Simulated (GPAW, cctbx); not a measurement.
# Bonding in SiPt5W as X-rays see it

Question: by how much does bonding change the X-ray structure factors of SiPt5W, how firmly does DFT give the change, and what does a routine refinement make of it?

The start was made by putting kin elements into a known structure type; the compound need not exist, or be stable, in this form. All numbers below are calculated.

### 1. Relax the structure

The density hangs on the geometry, so cell and atoms are relaxed first, with the symmetry held. The cutoff is set higher than for the density because stress converges slowly with plane waves.

Settings: GPAW 26.7.0, PBE, 570 eV, 5×5×3 k-points (along the axes of the calculation cell), Fermi–Dirac width 0.1 eV, BFGS to 0.03 eV/Å.

```text
cell
1.0
     3.954000000    0.000000000    0.000000000
     0.000000000    3.954000000    0.000000000
     0.000000000    0.000000000    6.866000000
Pt W Si
5 1 1
Direct
0.000000000 0.000000000 0.000000000
0.500000000 0.000000000 0.700100000
0.500000000 0.000000000 0.299900000
0.000000000 0.500000000 0.700100000
0.000000000 0.500000000 0.299900000
0.500000000 0.500000000 0.000000000
0.000000000 0.000000000 0.500000000
```

```console
$ OMP_NUM_THREADS=1 mpirun -n 4 gpaw python run.py > gpaw.log
```

```text
BFGS:    0      -51.486454        1.714237
BFGS:    1      -51.642105        1.205084
BFGS:    2      -51.826691        0.330039
BFGS:    3      -51.838605        0.268468
...
BFGS:   10      -51.845901        0.042012
BFGS:   11      -51.846359        0.035042
BFGS:   12      -51.846585        0.014544
cell  3.9675 3.9675 6.9820  90.00 90.00 90.00
volume 109.906 A^3, largest force 0.014 eV/A, largest stress 0.04 GPa
```

After 12 steps the volume has changed by +2.4 % and the energy by -0.360 eV; the largest stress left is 0.04 GPa. It took 3.6 min on 4 cores of Arm Neoverse V1 (shared host), peak memory 1.2 GiB.

Relaxed structure: P4/mmm (no. 123), a = 3.9675 Å, b = 3.9675 Å, c = 6.9820 Å, α = 90.00°, β = 90.00°, γ = 90.00°.

| atom | mult. | x | y | z |
| --- | --- | --- | --- | --- |
| Pt1 | 1 | 0 | 0 | 0 |
| Pt2 | 4 | 1/2 | 0 | 0.7148 |
| W1 | 1 | 1/2 | 1/2 | 0 |
| Si1 | 1 | 0 | 0 | 1/2 |

### 2. The all-electron density

X-rays see the whole electron density, so the PAW density is rebuilt with its core regions. Subtracting spherical free atoms from the same code cancels the cores and leaves the deformation density Δρ, the part due to bonding.

Settings: PBE, 450 eV, 6×6×4 k-points (along the axes of the calculation cell), Fermi–Dirac width 0.1 eV; primitive cell of 7 atoms.

```console
$ OMP_NUM_THREADS=1 mpirun -n 4 gpaw python run.py > gpaw.log
```

```text
|iter:   1|       0s |  -55.278836 | +0.38 |       |
|iter:   2|       2s |  -54.243665 | -1.60 | -1.11 |
|iter:   3|       4s |  -53.556963 | -0.98 | -1.18 |
...
|iter:  11|      22s |  -51.655439c| -6.33 | -4.48c|
|iter:  12|      24s |  -51.655442c| -7.09 | -4.76c|
|iter:  13|      26s |  -51.655444c| -7.70c| -5.33c|
```

```text
grid (40, 40, 70)  electrons 478.000  moved by bonding 1.957 e
deformation density beyond 0.5 A of the nuclei: max 0.142, min -0.219 e/A^3
atom        x       y       z   Voronoi charge  moment
Pt1    0.0000  0.0000  0.0000     -0.009       0.00
Pt2    0.5000  0.0000  0.7148      0.034       0.00
Pt3    0.5000  0.0000  0.2852      0.034       0.00
Pt4    0.0000  0.5000  0.7148      0.034       0.00
Pt5    0.0000  0.5000  0.2852      0.034       0.00
W 6    0.5000  0.5000  0.0000      0.066       0.00
Si7    0.0000  0.0000  0.5000     -0.194       0.00
mean inner potential of superposed free atoms 31.500 V
total magnetic moment 0.000 muB
```

Deformation density in a plane through the shortest contact of the Pt atom at the origin, in 0.01 e/Å³ (clipped at ±99); x from -1.6 to 4.1 Å, y from 2.4 down to -2.4 Å:

```text
  4  -4   .   .  -4   5   7  -6   .   .   .  -9  -1   3  -3  -4
  2  -6   .   .  -3   4   6  -3 -11   .  -3  -4  -1   2   0  -2
  0  -4  -3   1   4   5   5   0  -3  -5   1   1   1   1   1   1
  0   0   4   8   7   4   4   4   4   6   8   5   1   0   1   1
  1   1   1   2  -4  -3  -1   4   5   4   2  -2  -4  -1   2   0
  2   0  -4  -4   .  -9  -6   4   6  -2  -4   .  -7   0   5   1
  2   1  -8   2   .   . -12   5   7  -3   .   .  -3   1   8   1
  2   3  -5 -14   .   5  -2   3   4  -4  -6   .  -4   2   7   0
  2   3   0  -4  -8  -7  -3   1   1  -3  -4   0   3   5   5   2
  2   2   2   2   1   1   2   1   0   0   2   7   8   5   4   4
  2   1   2   3   3   2   1   1   1   1   1   2  -2  -5  -2   2
  2   2   2   1  -2  -7  -2  -2   1   2  -4  -4   .   . -11   1
 -1   3   3  -1  -2   .   5  -5   0   3  -5  -9   .   . -18   2
```

Atoms in or within 0.15 Å of the plane: Pt (3.2, -2.4), Pt (0.0, 0.0), Pt (1.8, 2.4), Si (2.5, 0.0), Si (-0.7, 2.4) Å. Dots mark points within about 0.45 Å of a nucleus; large values next to them are atomic features.

Si gains most (-0.19 e) and W loses most (+0.07 e), in averages over each element's sites, which isn't the order of electronegativity: valence and coordination count too, and Voronoi cells cut space at the midplane whatever the atoms' sizes. Such charges fall far short of formal ones, since overlapping free atoms already put density on their neighbours. Along the shortest contact from the Pt atom at the map's origin, Pt–Si at 2.49 Å, Δρ is +0.08 e/Å³ at the midpoint: a bond charge, the mark of covalency. At the midpoints of other shortest contacts it is +0.05 (Pt–Pt, 2.81 Å) and +0.07 (Pt–W, 2.81 Å) e/Å³. Point values carry grid noise of about 0.01 e/Å³. The run needed 13 iterations, 38 s.

### 3. Structure factors

The Fourier components of Δρ, added to those of the free atoms, give the static X-ray structure factors; the Mott–Bethe relation turns them into the Fourier components V of the potential that fast electrons feel.

```text
static structure factors of the conventional cell: F in electrons, V (Mott-Bethe) in volts
   h  k  l      d  |F| table  |F| free   |F| DFT   change   |V| free  |V| DFT  change %
   0  0  1  6.9820    68.029    67.995    68.008    0.013     3.175    3.148     -0.8
   1  0  0  3.9675    15.695    15.685    15.712    0.027     1.520    1.502     -1.2
   0  0  2  3.4910   107.763   107.607   107.355   -0.252     4.251    4.379      3.0
   1  0  1  3.4495     6.675     6.736     6.854    0.118     1.620    1.561     -3.6
   1  1  0  2.8054   129.971   129.865   129.631   -0.233     5.296    5.373      1.4
   1  0  2  2.6209    13.729    13.767    13.797    0.030     1.213    1.204     -0.7
   1  1  1  2.6032   178.876   178.725   178.304   -0.421     7.834    7.952      1.5
   0  0  3  2.3273   277.460   277.225   276.614   -0.610    11.957   12.095      1.2
   1  1  2  2.1868   364.969   364.677   363.742   -0.935    16.612   16.799      1.1
   1  0  3  2.0074     5.515     5.455     5.364   -0.091     0.764    0.779      2.0
   2  0  0  1.9837   378.534   378.147   377.154   -0.993    16.388   16.551      1.0
   2  0  1  1.9082    56.982    56.852    56.741   -0.111     1.929    1.946      0.9
   1  1  3  1.7912    39.495    39.519    39.306   -0.214     1.958    1.987      1.5
   2  1  0  1.7743    11.574    11.628    11.458   -0.170     0.837    0.859      2.7
```

The largest X-ray change is -0.99 e on 200, 0.3 % of |F|. For electrons V goes as (Z − F)/g², so a change of F counts against Z − F, which is small at low angle and wherever the atoms' terms cancel: |V| of 101 moves by -3.6 % (1.62 to 1.56 V) against +1.8 % in |F|. The tabulated Hartree–Fock atoms differ from the free DFT atoms by up to 0.39 e, so the choice of reference atom matters too.

### 4. How cheap can the run be?

Cutoff and k-mesh: one is changed at a time, to find what the result needs.

| run | ΔF 200 (e) | ΔF 112 (e) | ΔF 003 (e) | q(Si) (e) | moved (e) | time |
| --- | --- | --- | --- | --- | --- | --- |
| 450 eV 6×6×4 | -0.993 | -0.935 | -0.610 | -0.194 | 1.957 | 38 s |
| 250 eV 6×6×4 | -1.039 | -0.987 | -0.669 | -0.203 | 2.191 | 20 s |
| 350 eV 6×6×4 | -1.001 | -0.944 | -0.615 | -0.194 | 1.934 | 31 s |
| 750 eV 6×6×4 | -0.993 | -0.934 | -0.614 | -0.200 | 1.953 | 89 s |
| 450 eV 2×2×1 | -1.041 | -0.964 | -0.578 | -0.224 | 2.035 | 11 s |
| 450 eV 3×3×2 | -0.990 | -0.932 | -0.594 | -0.198 | 1.937 | 15 s |

Within 0.02 e of the base on all three: 450 eV 3×3×2, 350 eV 6×6×4 and 750 eV 6×6×4. The largest error, 0.059 e, comes with 250 eV 6×6×4. The moved charge is off by up to 12 % among these runs. Times are from shared hosts.

### 5. Refining ordinary atoms against data with bonding

Routine crystallography fits spherical atoms. To see the bias, intensities are simulated from tabulated atoms plus the DFT change ΔF, so that bonding alone can misfit (5062 reflections of the full sphere, merged to the counts below, to 0.45 Å, 1.5 % proportional noise plus counting noise, assumed isotropic U as listed, Δρ smeared by the mean U) and refined with cctbx over different ranges.

```csv
range,data,R1,GooF,U Pt1 (true 0.004),U Pt2 (true 0.004),U W1 (true 0.0041),U Si1 (true 0.0075),largest shift (Å),"Δρ max, min (e/Å³)"
all data,432,0.0046,0.95,0.0040,0.0040,0.0041,0.0078,0.0001,"1.20, -1.24"
"low resolution, d > 0.84",85,0.0044,1.00,0.0038,0.0039,0.0040,0.0078,0.0000,"0.33, -0.52"
"high order, d < 0.75",320,0.0046,0.89,0.0040,0.0040,0.0041,0.0077,0.0001,"0.86, -1.06"
"occupancies free, d > 0.7",133,0.0047,1.12,0.0040,0.0040,0.0041,0.0075,0.0001,"0.79, -0.83"
```

With all data GooF is 0.95, so at this noise the bonding hardly shows; the top residual peak lies 1.49 Å from Si and 1.98 Å from Pt. No U is off by more than 3 s.u. at low resolution. With Pt1 held at 1 and the scale free, the other occupancies refine to Pt2 0.998(0.002), W1 0.998(0.002) and Si1 0.991(0.011), within three s.u. of full.

### 6. Answer

Bonding moves 1.96 e in the primitive cell of SiPt5W and changes the structure factors of the conventional cell in the table above by at most 0.99 e (200, 0.3 %), and among reflections above 2 % of the strongest by up to 1.5 % (210). The shortest bond, Pt–Si, has Δρ = +0.08 e/Å³ at its midpoint, a covalent bond charge. Within 0.02 e of the base on all three: 450 eV 3×3×2, 350 eV 6×6×4 and 750 eV 6×6×4. The largest error, 0.059 e, comes with 250 eV 6×6×4. The moved charge is off by up to 12 % among these runs. With all data GooF is 0.95, so at this noise the bonding hardly shows. Limits: static density, frozen cores, no spin–orbit coupling.

[Outputs are excerpts: Python notices, other lines and further rows are left out; steps that failed or that the build refused (PBEsol, TPSS) are not shown.]

[Logs are printed without paths, hosts, clocks, repeated set-up lines and the standing remarks that a program may print on its own settings, such as how far it seeks lower states.]
